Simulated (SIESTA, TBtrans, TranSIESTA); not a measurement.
# Transport through Rh(111) with the stacking steps -, part 2 of 3

Aim: how much does the transmission of Rh(111) with the stacking steps - hang on the level of theory, and what does each level cost? The current runs along the third cell vector; the first and last atoms are layers of the leads.

SIESTA 5.4.2, TranSIESTA 5.4.2 and TBtrans 5.4.2; PBE, numerical atomic orbitals (DZP), PseudoDojo norm-conserving files converted to PSML; other levels are named step by step (the session's first sound run).

So far. Step 2 (One principal layer of the lead): SIESTA lists orbital radii in bohr. The longest on the lead's atoms, 7.30 bohr, is 3.86 Å, so two such orbitals overlap up to 7.72 Å; the nearest atoms of layers two apart are 8.98 Å apart. The projectors of the pseudopotentials let the Hamiltonian reach a little farther than the overlap. Step 3 (The junction at zero bias, case PBE, DZP): The open region is not held to a fixed charge; it ends 4.3e-4 electron over neutrality, which is small.

## (4) Transmission at zero bias, case PBE, DZP

This step: PBE, numerical atomic orbitals (DZP), PseudoDojo norm-conserving files converted to PSML; open system by non-equilibrium Green functions (TBtrans 5.4.2).

T(E) comes from the Green function of the saved Hamiltonian with both leads attached, energy by energy.

TBT.fdf reads:

```
TS.Voltage 0 eV
%block TBT.k
  18 0 0 0.0
  0 18 0 0.0
  0 0 1 0.0
%endblock TBT.k
%block TBT.Contour.line
  from -1.02 eV to 1.02 eV
  delta 0.04 eV
  method mid-rule
%endblock TBT.Contour.line
TBT.T.Bulk true
TBT.DOS.Gf true
TBT.T.Eig 0
TBT.Elecs.Eta 0.0001 eV
%include DEV.fdf
```

On the command line:

```
> OMP_NUM_THREADS=1 mpirun -n 4 tbtrans TBT.fdf > dzp.tbt0.out
```

Output:

```text
[set-up: chosen lines alone; mixer, timer, moment and ruler lines and repeats of a warning are left out throughout]
                           *  WELCOME TO TBtrans  *
reinit: Reading from file TBT.fdf
reinit: System Label: DEV
tbt: Number of transport k-points = 164
tbt: Electronic temperature (reference)             =  300.0000 K
tbt: No applied bias
tbt:           >> Electrodes <<
tbt: >> Left
tbt:   Chemical shift                               =    0.000000 eV
tbt:   Electronic temperature                       =  300.000000 K
tbt:   Electrode self-energy imaginary Eta          =  0.1000E-03 eV
tbt: >> Right
tbt:   Chemical shift                               =    0.000000 eV
tbt:   Electronic temperature                       =  300.000000 K
tbt:   Electrode self-energy imaginary Eta          =  0.1000E-03 eV
ts:              >> TBtrans contour <<
 Left principal cell is perfect!
 Right principal cell is perfect!
Region (8): [A]-device
  [ 4 -- 11 ]
  [ 1 -- 3 ]
  [ 4 -- 6 ]
  [ 12 -- 14 ]
  [ 9 -- 11 ]
Region (4): [TRI] device region
tbt: [memory] sum of electrode and sparse: 5.585 MB
tbt: Estimated file size of DEV.TBT.nc: 8.592 MB
[...]
Currents (ensure entire Fermi function window):
Left -> Right, V [V] / I [A]:  0.00000     V /  0.00000     A
Left -> Right, V [V] / P [W]:  0.00000     V /  0.00000     W
```

Wall time 54 s (4 MPI ranks of Arm Neoverse V2, shared host); peak memory 0.18 GiB.

Numbers from this step:

```yaml
transmission_at_the_fermi_level: 1.497
open_channels_of_the_lead: 1.777
conductance: 1.503 G₀
conductance_per_area: 1.83e15 S/m²
thermopower: -4.530 μV/K
```

One spin. Transmission against energy, zero at the Fermi level:

```
energy (eV)  transmission
     -1.000          1.31
     -0.920          1.36
     -0.800          1.36
     -0.720          1.34
     -0.600          1.30
     -0.520          1.41
     -0.440          1.47
     -0.320          1.40
     -0.240          1.32
     -0.160          1.29
     -0.040          1.48
      0.000          1.50
      0.040          1.54
      0.160          1.57
      0.200          1.62
      0.240          1.52
      0.320          1.53
      0.440          1.15
      0.520         0.939
      0.600         0.759
      0.720         0.546
      0.800         0.486
      0.920         0.517
      1.000         0.510
```

At the mean Fermi level; k in fractions of b1, b2. Transmission by k, the first 40 of 164 rows:

```
      k1         k2    weight       t
 -0.4444   3.08e-17  0.006173   2.896
 -0.3889   2.11e-17  0.006173   1.815
 -0.3333   1.52e-17  0.006173   1.954
 -0.2778   5.52e-18  0.006173   1.958
 -0.2222   1.54e-17  0.006173   1.947
 -0.1667   7.61e-18  0.006173   1.905
 -0.1111   7.70e-18  0.006173   1.815
-0.05556   3.85e-18  0.006173   1.672
       0          0  0.003086   2.305
     0.5  -1.33e-18  0.003086   2.974
 -0.4444    0.05556  0.006173   1.692
 -0.3889    0.05556  0.006173   1.467
 -0.3333    0.05556  0.006173   2.934
 -0.2778    0.05556  0.006173    1.84
 -0.2222    0.05556  0.006173   1.868
 -0.1667    0.05556  0.006173   1.872
 -0.1111    0.05556  0.006173   1.847
-0.05556    0.05556  0.006173   1.781
       0    0.05556  0.006173   1.672
 0.05556    0.05556  0.006173   1.672
  0.1111    0.05556  0.006173   1.781
  0.1667    0.05556  0.006173   1.847
  0.2222    0.05556  0.006173   1.872
  0.2778    0.05556  0.006173   1.868
  0.3333    0.05556  0.006173    1.84
  0.3889    0.05556  0.006173   2.933
  0.4444    0.05556  0.006173   1.467
     0.5    0.05556  0.006173   1.692
 -0.4444     0.1111  0.006173  0.9844
 -0.3889     0.1111  0.006173   1.329
 -0.3333     0.1111  0.006173    1.28
 -0.2778     0.1111  0.006173   1.594
 -0.2222     0.1111  0.006173   1.528
 -0.1667     0.1111  0.006173   1.703
 -0.1111     0.1111  0.006173   1.799
-0.05556     0.1111  0.006173   1.847
       0     0.1111  0.006173   1.815
 0.05556     0.1111  0.006173   1.781
  0.1111     0.1111  0.006173   1.815
  0.1667     0.1111  0.006173   1.847
```

Mulliken DOS an atom, one spin over height of the atomic layer and energy from the Fermi level.

Ten even steps from '_' (0.14 states/eV) to '@' (1.24 states/eV), each cell a mean:
```
..__________..__
..________......
--::....::----==
==--------====--
****####**++++++
%%%%@@@@%%%%%%%%
@@%%####%%%%@@@@
%%%%%%%%%%%%%%@@
################
************++++
++********++++++
==++****++====++
====++++==--====
--========----==
==++++++++==++++
++==++++==++++++
================
==--------======
====----========
====----====--==
++==----==++++++
**==----==**++**
```
Columns: height of the atomic layer (Å) from 7.74 to 23.2; rows upwards: energy from the Fermi level (eV) from -1 to 1.

One spin. Open channels of the lead against energy, zero at the Fermi level:

energy (eV), open channels of the lead and a bar from the least value:
```
   -1.000       1.88 ##########################
   -0.920       1.92 ###########################
   -0.800       1.72 #######################
   -0.720       1.68 ######################
   -0.600       1.74 ########################
   -0.520       1.78 ########################
   -0.440       1.85 ##########################
   -0.320       1.76 ########################
   -0.240       1.68 ######################
   -0.160       1.67 ######################
   -0.040       1.78 ########################
    0.000       1.78 ########################
    0.040       1.91 ###########################
    0.160       1.89 ###########################
    0.240       1.91 ###########################
    0.320       2.05 ##############################
    0.440       1.96 ############################
    0.520       1.54 ###################
    0.600       1.26 ##############
    0.720       0.97 ########
    0.800       0.95 #######
    0.920       0.58 
    1.000       0.62 #
```

One spin; device region. Table of density of states, device by energy, zero at the Fermi level; read off at these points:

```
energy (eV)  density of states, device (states/eV)
     -1.000                                   6.00
     -0.920                                   5.63
     -0.800                                   4.28
     -0.720                                   5.09
     -0.600                                   4.82
     -0.520                                   5.21
     -0.440                                   5.34
     -0.400                                   5.96
     -0.320                                   5.06
     -0.280                                   6.74
     -0.240                                   4.48
     -0.160                                   4.57
     -0.040                                   6.19
      0.000                                   5.63
      0.040                                   6.37
      0.160                                   6.50
      0.240                                   7.29
      0.320                                   8.22
      0.360                                   9.74
      0.440                                   9.01
      0.480                                   9.62
      0.520                                   8.69
      0.600                                   6.91
      0.720                                   4.20
      0.800                                   3.40
      0.920                                   1.59
      1.000                                   1.59
```

The conductance is 1.50 G0. By hand: With G0 = 2e²/h = 77.48 µS, G = 1.50 × 77.48 µS = 116 µS, a resistance of 8.58 kΩ a cell. Mott's formula S = −(π²k²T/3e) d ln T/dE has the factor 7.33 µV/K × eV at 300 K; T(−0.05 eV) = 1.464 and T(+0.05 eV) = 1.554 give a slope of 0.591 per eV and S ≈ -4.33 µV/K, against -4.53 from the full integral. Per area that is a resistance of 5.5e-4 Ω µm², or 0.0954 fΩ m² once the contact resistance of the lead's 1.822 channels (thermal mean) is taken off.

## (5) Self-consistent junction, 0 V, case basis SZ

This step: PBE, numerical atomic orbitals (SZ), PseudoDojo norm-conserving files converted to PSML; open system by non-equilibrium Green functions (TranSIESTA 5.4.2).

Changed here: basis SZ. A smaller basis is cheaper as a rule and a larger one more complete; the conductance shows what that is worth. The electrode was run again at this level first.

DEV.fdf reads:

```
SystemLabel DEV
NumberOfAtoms 14
NumberOfSpecies 1
%block ChemicalSpeciesLabel
  1 45 Rh
%endblock ChemicalSpeciesLabel
LatticeConstant 1.0 Ang
%block LatticeVectors
  2.708219 0.000000 0.000000
  1.354109 2.345386 0.000000
  0.000000 0.000000 30.957521
%endblock LatticeVectors
AtomicCoordinatesFormat Ang
%block AtomicCoordinatesAndAtomicSpecies
  0.000000 0.000000 1.105626 1
  1.354109 0.781795 3.316877 1
  2.708219 1.563591 5.528129 1
  0.000000 0.000000 7.739380 1
  1.354109 0.781795 9.950632 1
  2.708219 1.563591 12.161883 1
  1.354109 0.781795 14.373135 1
  2.708219 1.563591 16.584386 1
  0.000000 0.000000 18.795638 1
  1.354109 0.781795 21.006890 1
  2.708219 1.563591 23.218141 1
  0.000000 0.000000 25.429393 1
  1.354109 0.781795 27.640644 1
  2.708219 1.563591 29.851896 1
%endblock AtomicCoordinatesAndAtomicSpecies
XC.Functional GGA
XC.Authors PBE
PAO.BasisSize SZ
PAO.EnergyShift 0.01 Ry
PAO.SplitNorm 0.15
Mesh.Cutoff 300 Ry
ElectronicTemperature 300 K
Spin non-polarized
MaxSCFIterations 200
SCF.MustConverge true
SCF.DM.Tolerance 0.002
SCF.H.Tolerance 0.03 eV
TS.SCF.DM.Tolerance 0.0001
TS.SCF.H.Tolerance 2.205e-04 Ry
SCF.Mixer.Method Pulay
SCF.Mixer.Weight 0.05
SCF.Mixer.History 10
WriteMullikenPop 1
%block kgrid.MonkhorstPack
  10 0 0 0.0
  0 10 0 0.0
  0 0 2 0.0
%endblock kgrid.MonkhorstPack
%block TS.Elecs
  Left
  Right
%endblock TS.Elecs
%block TS.Elec.Left
  HS ELEC.TSHS
  DM-init bulk
  chemical-potential Left
  semi-inf-direction -A3
  electrode-position 1
  bulk true
  Eta 0.0001 eV
  Out-of-core true
  tbt.Out-of-core false
%endblock TS.Elec.Left
%block TS.Elec.Right
  HS ELEC.TSHS
  DM-init bulk
  chemical-potential Right
  semi-inf-direction +A3
  electrode-position end -1
  bulk true
  Eta 0.0001 eV
  Out-of-core true
  tbt.Out-of-core false
%endblock TS.Elec.Right
%block TS.ChemPots
  Left
  Right
%endblock TS.ChemPots
%block TS.ChemPot.Left
  mu V/2
  contour.eq
    begin
      C-Left
      T-Left
    end
%endblock TS.ChemPot.Left
%block TS.Contour.C-Left
  part circle
  from -100.0 eV + V/2 to -10 kT + V/2
  points 40
  method g-legendre
%endblock TS.Contour.C-Left
%block TS.Contour.T-Left
  part tail
  from prev to inf
  points 10
  method g-fermi
%endblock TS.Contour.T-Left
%block TS.ChemPot.Right
  mu -V/2
  contour.eq
    begin
      C-Right
      T-Right
    end
%endblock TS.ChemPot.Right
%block TS.Contour.C-Right
  part circle
  from -100.0 eV - V/2 to -10 kT - V/2
  points 40
  method g-legendre
%endblock TS.Contour.C-Right
%block TS.Contour.T-Right
  part tail
  from prev to inf
  points 10
  method g-fermi
%endblock TS.Contour.T-Right
TS.Elecs.Neglect.Principal true
TS.Contours.Eq.Pole 2.5 eV
%block TS.Contours.nEq
  neq
%endblock TS.Contours.nEq
%block TS.Contour.nEq.neq
  part line
  from -|V|/2 - 5 kT to |V|/2 + 5 kT
  delta 0.02 eV
  method mid-rule
%endblock TS.Contour.nEq.neq
Diag.ParallelOverK true
SaveElectrostaticPotential true
DM.UseSaveDM true
SolutionMethod transiesta
TS.Voltage 0 eV
TS.SCF.dQ.Converge false
TS.Contours.nEq.Eta 0.005 eV
```

On the command line:

```
> OMP_NUM_THREADS=1 mpirun -n 4 siesta DEV.fdf > sz.scf0.out
```

Output:

```text
[...]
initatomlists: Number of atoms, orbitals, and projectors:     14   140   252
siesta: k-grid: Number of k-points = 116
ts: Voltage                                         =    0.0000 Volts
Attempting to read DM, EDM from TSDE file... Failed...
Attempting to read DM from file... Failed...
InitMesh: MESH = 30 x 30 x 324 = 291600
[...]
iscf     Eharris(eV)        E_KS(eV)     FreeEng(eV)     dDmax    Ef(eV) dHmax(eV)
[...]
ts-scf:   10   -52325.145299   -52325.168196   -52325.168196  0.000794 -1.769616  0.030993
[...]
ts-scf:   12   -52325.164922   -52325.167748   -52325.167748  0.000120 -1.769616  0.034131
ts-q:   135.932    50.930     0.069    50.930     0.069 -0.740E-03
ts-scf:   13   -52325.165719   -52325.166833   -52325.166833  0.000061 -1.769616  0.000597
[...]
SCF Convergence by DM+H criterion
max |DM_out - DM_in|         :     0.0000606263
max |H_out - H_in|      (eV) :     0.0005965805
     Q(TS) - Q(dev)          :    -0.0007397113
SCF cycle converged after 13 iterations
Total charge                  [Q]  :    237.99926
Excess charge                [dQ]  : -7.39711E-04
siesta:         Total =  -44635.560509
siesta:         Fermi =      -1.769616
Job completed
```

Wall time 26 s (4 MPI ranks); peak memory 0.74 GiB.

The open region is not held to a fixed charge; it ends 7.4e-4 electron under neutrality, which is small.

## (6) T(E) at 0 V, case basis SZ

This step: PBE, numerical atomic orbitals (SZ), PseudoDojo norm-conserving files converted to PSML; open system by non-equilibrium Green functions (TBtrans 5.4.2).

TBT.fdf is that of step 4.

On the command line:

```
> OMP_NUM_THREADS=1 mpirun -n 4 tbtrans TBT.fdf > sz.tbt0.out
```

Output:

```text
[set-up: chosen lines alone; mixer, timer, moment and ruler lines and repeats of a warning are left out throughout]
                           *  WELCOME TO TBtrans  *
reinit: Reading from file TBT.fdf
reinit: System Label: DEV
tbt: Number of transport k-points = 164
tbt: Electronic temperature (reference)             =  300.0000 K
tbt: No applied bias
tbt:           >> Electrodes <<
tbt: >> Left
tbt:   Chemical shift                               =    0.000000 eV
tbt:   Electronic temperature                       =  300.000000 K
[...]
tbt:   Chemical shift                               =    0.000000 eV
tbt:   Electronic temperature                       =  300.000000 K
tbt:   Electrode self-energy imaginary Eta          =  0.1000E-03 eV
ts:              >> TBtrans contour <<
 Left principal cell is perfect!
 Right principal cell is perfect!
Region (8): [A]-device
  [ 4 -- 11 ]
  [ 1 -- 3 ]
  [ 4 -- 6 ]
  [ 12 -- 14 ]
  [ 9 -- 11 ]
Region (4): [TRI] device region
tbt: [memory] sum of electrode and sparse: 1.386 MB
tbt: Estimated file size of DEV.TBT.nc: 4.571 MB
[...]
Currents (ensure entire Fermi function window):
Left -> Right, V [V] / I [A]:  0.00000     V /  0.00000     A
Left -> Right, V [V] / P [W]:  0.00000     V /  0.00000     W
```

Run time: 11 s. Hardware: 4 MPI ranks; peak memory 0.16 GiB.

One spin. Table of transmission by energy, zero at the Fermi level:

```
energy (eV)  transmission
     -1.000          1.64
     -0.960          1.66
     -0.880          1.65
     -0.840          1.64
     -0.800          1.61
     -0.720          1.58
     -0.680          1.61
     -0.640          1.65
     -0.560          1.71
     -0.520          1.71
     -0.480          1.72
     -0.440          1.70
     -0.400          1.64
     -0.360          1.61
     -0.280          1.52
     -0.240          1.50
     -0.200          1.47
     -0.120          1.57
     -0.080          1.59
     -0.040          1.64
      0.000          1.73
      0.040          1.73
      0.080          1.67
      0.120          1.66
      0.200          1.62
      0.240          1.63
      0.280          1.58
      0.360          1.31
      0.400          1.18
      0.440          1.11
      0.520         0.921
      0.560         0.846
      0.640         0.711
      0.680         0.664
      0.720         0.612
      0.800         0.572
      0.840         0.534
      0.880         0.509
      0.960         0.508
      1.000         0.513
```

The conductance is 1.69 G0, 12 % over that of the case PBE, DZP. Per area that is a resistance of 4.8e-4 Ω µm², or 0.0766 fΩ m² once the contact resistance of the lead's 2.008 channels (thermal mean) is taken off.

## (7) Self-consistent junction, 0 V, case basis TZP, energy shift 0.002 Ry

This step: PBE, numerical atomic orbitals (TZP), PseudoDojo norm-conserving files converted to PSML; open system by non-equilibrium Green functions (TranSIESTA 5.4.2).

Changed here: basis TZP, energy shift 0.002 Ry. A smaller basis is cheaper as a rule and a larger one more complete; the conductance shows what that is worth. The electrode was run again at this level first.

DEV.fdf: that of step 5 with these lines changed.

```diff
@@ -31,4 +31,4 @@
 XC.Authors PBE
-PAO.BasisSize SZ
-PAO.EnergyShift 0.01 Ry
+PAO.BasisSize TZP
+PAO.EnergyShift 0.002 Ry
 PAO.SplitNorm 0.15
```

On the command line:

```
> OMP_NUM_THREADS=1 mpirun -n 4 siesta DEV.fdf > long.scf0.out
```

Output:

```text
[...]
initatomlists: Number of atoms, orbitals, and projectors:     14   350   252
siesta: k-grid: Number of k-points = 116
ts: Voltage                                         =    0.0000 Volts
Attempting to read DM, EDM from TSDE file... Failed...
Attempting to read DM from file... Failed...
InitMesh: MESH = 30 x 30 x 324 = 291600
[...]
iscf     Eharris(eV)        E_KS(eV)     FreeEng(eV)     dDmax    Ef(eV) dHmax(eV)
[...]
ts-scf:   67   -52159.320535   -52159.317445   -52159.317445  0.000449 -6.038877  0.002718
[...]
ts-scf:   69   -52159.316680   -52159.318016   -52159.318016  0.000152 -6.038877  0.000406
ts-q:   135.684    50.685     0.318    50.685     0.315  0.739E-03
ts-scf:   70   -52159.317040   -52159.317533   -52159.317533  0.000066 -6.038877  0.000878
[...]
SCF Convergence by DM+H criterion
max |DM_out - DM_in|         :     0.0000660204
max |H_out - H_in|      (eV) :     0.0008784366
     Q(TS) - Q(dev)          :     0.0007388792
SCF cycle converged after 70 iterations
Total charge                  [Q]  :    238.00074
Excess charge                [dQ]  :  7.38879E-04
siesta:         Total =  -44677.809815
siesta:         Fermi =      -6.038877
Job completed
```

It took 19 min on 4 MPI ranks; peak memory 1.4 GiB.

The open region is not held to a fixed charge; it ends 7.4e-4 electron over neutrality, which is small.

## (8) Transmission at zero bias, case basis TZP, energy shift 0.002 Ry

This step: PBE, numerical atomic orbitals (TZP), PseudoDojo norm-conserving files converted to PSML; open system by non-equilibrium Green functions (TBtrans 5.4.2).

TBT.fdf is that of step 6.

On the command line:

```
> OMP_NUM_THREADS=1 mpirun -n 4 tbtrans TBT.fdf > long.tbt0.out
```

Output:

```text
[set-up: chosen lines alone; mixer, timer, moment and ruler lines and repeats of a warning are left out throughout]
                           *  WELCOME TO TBtrans  *
reinit: Reading from file TBT.fdf
reinit: System Label: DEV
tbt: Number of transport k-points = 164
tbt: Electronic temperature (reference)             =  300.0000 K
tbt: No applied bias
tbt:           >> Electrodes <<
tbt: >> Left
tbt:   Chemical shift                               =    0.000000 eV
tbt:   Electronic temperature                       =  300.000000 K
[...]
Overlap          :  S(59,12909)|@R=2 = -0.569E-06
 Right principal cell is extending out with 240 elements:
    Atom 1 connects with atom 3
    Orbital 9 connects with orbital 59
    Hamiltonian value: |H(9,24284)|@R=-2 =  0.513E-03 eV
    Overlap          :  S(9,24284)|@R=-2 = -0.569E-06
Region (8): [A]-device
  [ 4 -- 11 ]
  [ 1 -- 3 ]
  [ 4 -- 7 ]
  [ 12 -- 14 ]
  [ 8 -- 11 ]
Region (3): [TRI] device region
tbt: [memory] sum of electrode and sparse: 16.577 MB
tbt: Estimated file size of DEV.TBT.nc: 11.274 MB
[...]
Currents (ensure entire Fermi function window):
Left -> Right, V [V] / I [A]:  0.00000     V /  0.00000     A
Left -> Right, V [V] / P [W]:  0.00000     V /  0.00000     W
```

Elapsed: 1.9 min, on 4 MPI ranks; peak memory 0.23 GiB.

One spin. The transmission by energy, zero at the Fermi level:

```
energy (eV)  transmission
     -1.000          1.29
     -0.920          1.33
     -0.880          1.35
     -0.800          1.34
     -0.720          1.31
     -0.640          1.25
     -0.600          1.28
     -0.520          1.40
     -0.440          1.46
     -0.360          1.41
     -0.320          1.41
     -0.240          1.33
     -0.160          1.28
     -0.120          1.32
     -0.040          1.46
      0.000          1.48
      0.040          1.52
      0.120          1.56
      0.160          1.57
      0.200          1.60
      0.240          1.53
      0.320          1.52
      0.360          1.28
      0.440          1.13
      0.520         0.936
      0.600         0.757
      0.640         0.701
      0.720         0.541
      0.800         0.498
      0.880         0.524
      0.920         0.514
      1.000         0.512
```

The conductance is 1.49 G0, 1.2 % under that of the case PBE, DZP. Per area that is a resistance of 5.5e-4 Ω µm², or 0.0933 fΩ m² once the contact resistance of the lead's 1.788 channels (thermal mean) is taken off.

(Part 2 of 3 ends here.)

[Logs are printed without paths, hosts, clocks, repeated set-up lines and the standing remarks that a program may print on its own settings, such as how far it seeks lower states.]

[Hosts, paths, dates, database ids (printed as entryN), source tags and the programs' standing remarks are cut or masked in the printed files.]

[The hand estimate by Mott's formula is printed only where it lies within 25 % of the full integral.]
